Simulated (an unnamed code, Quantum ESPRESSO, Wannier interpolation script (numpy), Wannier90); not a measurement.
# 1T WTe2 monolayer: intrinsic spin Hall effect, part 2 of 2

Aim: the intrinsic spin Hall conductivity of 1T WTe2 monolayer and its change with filling.

unnamed code; PBE, plane waves, spinors with spin–orbit coupling; Wannier interpolation.

So far. Step 5 (Topological invariants): The Z₂ index is 0: no edge states are protected by time reversal. But these bands overlap the next ones in energy by 0.07 eV, so the system conducts: the index belongs to the lowest 46 bands, and no quantised response follows. Step 6 (The Wannier set): The run wrote the overlaps, projections and energies for the next step.

## Step 7: Berry-phase sums

Level of this step: Wannier interpolation of PBE plane-wave DFT on spinors with spin-orbit coupling, PAW potentials; rigid bands, intrinsic parts (Wannier interpolation script (numpy)).

Now the model is summed over the zone. Several meshes show the convergence; the finer ones use the symmetry of the state to skip equivalent points.

A script picks the subspace from the projections, lowers the spread by a short descent, and takes spin and orbital operators from the orthonormalised projections. Pairs of states closer than 0.02 eV are damped in the spin and orbital sums (the key broadening serves the optics alone). Meshes are rounded to multiples of the Wannier mesh, and the results are averaged over the point group, which imposes its zeros and equalities. The tops of the windows are set anew from the energies on the Wannier mesh. The cell holds 16.5 Å along the normal, vacuum included. Logs give S/cm of that cell; tables and results give the sheet's conductance, and components with a current or field along the normal have no meaning.

Input file berry.in:

```
seed = w
model = projections
fermi_energy = 3.56406
temperature = 100
threads = 4
electrons = 18
meshes = 55 55 1  115 115 1  170 170 1
reduce_mesh = true
outer_window = -10.34 13.03
frozen_window = -10.34 6.56
subspace_iterations = 15
spread_steps = 150
start = atomic
broadening = 0.1
bands_file = bands.tsv
path = 0 0 0  0.5 0 0  0.33333333 0.33333333 -0  0 0 0
check_window = 1.5
```

Started as:

```sh
python berry.py berry.in
```

Output:

```text
Wannier interpolation of Berry-phase quantities

 bands 78, functions 28, k-points 25 (5 5 1), neighbours 8
 states in the outer window: 44 to 48; frozen: 22 to 26
 subspace: Omega_I = 48.2062 A^2 after 15 iterations; least singular value of the projections 3.93e-01; spread descent 150 steps; share on the trial orbitals 0.9834
 total spread 58.1068 A^2
   n      centre (A)                     spread (A^2)
   1    0.0003   -0.0001    8.2298     3.2485
   2   -0.0005    0.0000    8.2298     3.2363
   3    0.0000    0.0002    8.2295     2.3561
   4    0.0000    0.0001    8.2299     2.3511
   5   -0.0002    0.0000    8.2299     1.9580
   6    0.0005    0.0000    8.2300     1.9595
[...]
sums are averaged over 24 operations of the point group (12 with time reversal)
 Fermi level of the model for 18 electrons at 100 K: 3.5735 eV (+9 meV from the typed one)

 bands on the path within 1.5 eV of the Fermi level: miss against the run's own, r.m.s. 45.1 meV, largest 195 meV (634 levels)
 model ready after 4 s

 anomalous Hall conductivity at the Fermi level (S/cm)
   mesh            T = 0: yz          zx          xy    |  T: yz          zx          xy       seconds   points summed
   55   55    1          0.0         0.0         0.0  |         0.0         0.0         0.0       1.1      3025
  115  115    1          0.0         0.0         0.0  |         0.0         0.0         0.0       0.5      1400
  170  170    1          0.0         0.0         0.0  |         0.0         0.0         0.0       1.0      2850
 mesh 55 55 1: spin Hall z:xy x:yz y:zx    -411.0      -9.7      25.1; orbital    -314.1     179.4    1177.8; Nernst   0.000   0.000   0.000
 mesh 115 115 1: spin Hall z:xy x:yz y:zx    -433.0      -9.3      27.5; orbital    -327.5     179.2    1195.9; Nernst   0.000   0.000   0.000
 mesh 170 170 1: spin Hall z:xy x:yz y:zx    -431.0      -9.4      27.4; orbital    -326.2     179.1    1194.5; Nernst   0.000   0.000   0.000
 largest part removed by the averaging on the shifted mesh 55 55 1 (noise of model and mesh): ahc 3, shc 11, ohc 37

 at the Fermi level, T = 100 K: states below 18.000, density of states 1.003 /eV a cell
[...]
plasma energies xx yy zz (eV):    0.868    0.868    0.000
[...]
spin Hall conductivity ((hbar/e) S/cm); rows current, columns field
   x       -56.1        0.0        0.0
             0.0       56.1       -9.4
             0.0      -27.4        0.0
   y         0.0       56.1        9.4
            56.1        0.0        0.0
            27.4        0.0        0.0
   z         0.0     -431.0        0.0
           431.0        0.0        0.0
             0.0        0.0        0.0
 orbital (atom-centred) Hall conductivity ((hbar/e) S/cm); rows current, columns field
   x       105.0        0.0        0.0
             0.0     -105.0      179.1
             0.0    -1194.5        0.0
   y         0.0     -105.0     -179.1
          -105.0        0.0        0.0
          1194.5        0.0        0.0
   z         0.0     -326.2        0.0
           326.2        0.0        0.0
             0.0        0.0        0.0
[...]
done after 6 s
```

It took 6.5 s on 4 threads of Arm Neoverse V2, shared host; peak memory 0.15 GiB.

The model follows the run's bands within 1.5 eV of the Fermi energy to 45 meV r.m.s. and 195 meV at worst, inside the 50 and 400 meV that were set as limits.

Wannier model against the run's bands. Electronic bands along the path, in eV, zero at the Fermi level of the self-consistent run; # counts the bands kept:

| point | #11 | #12 | #13 | #14 | #15 | #16 | #17 | #18 |
| --- | --- | --- | --- | --- | --- | --- | --- | --- |
| Γ | -0.69 | -0.69 | -0.68 | -0.68 | 0.67 | 0.67 | 1.49 | 1.49 |
| 0.47 of the way | -1.50 | -1.50 | -1.27 | -1.26 | 0.35 | 0.35 | 1.17 | 1.18 |
| M | -2.03 | -2.03 | -0.94 | -0.94 | 0.81 | 0.82 | 1.15 | 1.17 |
| 0.53 of the way | -2.88 | -2.88 | -0.69 | -0.69 | 0.76 | 0.76 | 1.13 | 1.14 |
| K | -3.50 | -3.50 | 0.08 | 0.08 | 0.23 | 0.24 | 0.71 | 0.73 |
| 0.53 of the way | -1.83 | -1.83 | -0.88 | -0.88 | 0.16 | 0.16 | 0.94 | 0.95 |
| Γ | -0.69 | -0.69 | -0.68 | -0.68 | 0.67 | 0.67 | 1.49 | 1.49 |

The same for DFT:

| point | #11 | #12 | #13 | #14 | #15 | #16 | #17 | #18 |
| --- | --- | --- | --- | --- | --- | --- | --- | --- |
| Γ | -0.69 | -0.69 | -0.68 | -0.68 | 0.67 | 0.67 | 1.49 | 1.49 |
| M | -2.06 | -2.06 | -0.97 | -0.97 | 0.90 | 0.90 | 1.35 | 1.35 |
| K | -3.43 | -3.43 | 0.06 | 0.06 | 0.20 | 0.20 | 0.64 | 0.64 |
| Γ | -0.69 | -0.69 | -0.68 | -0.68 | 0.67 | 0.67 | 1.49 | 1.49 |

On the meshes from coarse to fine the spin Hall component z:xy at 100 K reads -1.746, -1.840 and -1.831 (hbar/e) e²/h. The last step changes it by under 1 %, so at the Fermi energy the sum has settled for this model.

T = 100 K, mesh [170, 170, 1]. Spin Hall conductivity, z:xy against shift of the Fermi energy, zero at the neutral filling:

| shift of the Fermi energy (eV) | spin Hall conductivity, z:xy ((hbar/e) e²/h) |
| --- | --- |
| -1.50 | -1.09 |
| -1.35 | -1.53 |
| -1.20 | -0.887 |
| -1.05 | -0.586 |
| -0.95 | -0.42 |
| -0.80 | -0.437 |
| -0.65 | -0.553 |
| -0.50 | -0.727 |
| -0.35 | -1.05 |
| -0.20 | -1.53 |
| -0.05 | -1.89 |
| 0.00 | -1.83 |
| 0.05 | -1.46 |
| 0.20 | -0.68 |
| 0.35 | -0.604 |
| 0.50 | -1.5 |
| 0.65 | -1.02 |
| 0.80 | 0.16 |
| 0.95 | 1.23 |
| 1.05 | 1.26 |
| 1.20 | 0.197 |
| 1.35 | 0.167 |
| 1.50 | 0.006 |

## Step 8: Size in conductance quanta

The log gives -431.0 (ħ/e) × S/cm for a cell 16.46 Å high. A sheet's conductance is that value times the height: -431.0 S/cm × 16.46×10⁻⁸ cm = -7.094×10⁻⁵ S. One quantum is e²/h = 3.874×10⁻⁵ S, so the sheet carries -1.831 (ħ/e) × e²/h, whatever the vacuum.

## Step 9: Outcome

```
spin Hall conductivity z:xy (spin:current,field) at 100 K : -1.831 (hbar/e) e²/h
Wannier functions                                         : 28, miss along the path 45 meV r.m.s. near the Fermi energy
direct gap above the lowest 46 bands                      : open
Z₂ index of the sheet                                     : 0
```

**Reading.** The spin Hall conductivity z:xy is -1.83 (hbar/e) e²/h. Within ±1.0 eV this spin Hall component is largest in size, about -1.9, with the Fermi energy shifted by -0.05 eV, and it changes sign in that range; away from zero shift the mesh wasn't checked. The Z₂ index is 0: no edge states are protected by time reversal. But these bands overlap the next ones in energy by 0.07 eV, so the system conducts: the index belongs to the lowest 46 bands, and no quantised response follows. Only the intrinsic part is computed; wherever there are carriers, scattering adds side-jump and skew parts of either sign.

[Logs and program files are shortened in this print: banners, set-up blocks, solver, clock and traceback lines can be left out without a mark of their own.]

[Logs are printed without paths, hosts, clocks, repeated set-up lines and the standing remarks that a program may print on its own settings, such as how far it seeks lower states.]

[Hosts, paths, dates, database ids (printed as entryN), source tags and the programs' standing remarks are cut or masked in the printed files.]

[Where a cell is said to come from a database of computed structures, the database is the Materials Project.]

[Lattice constants of own cells that a recipe calls measured were typed without a cited source.]

[This study's Quantum ESPRESSO runs used version 7.5.]
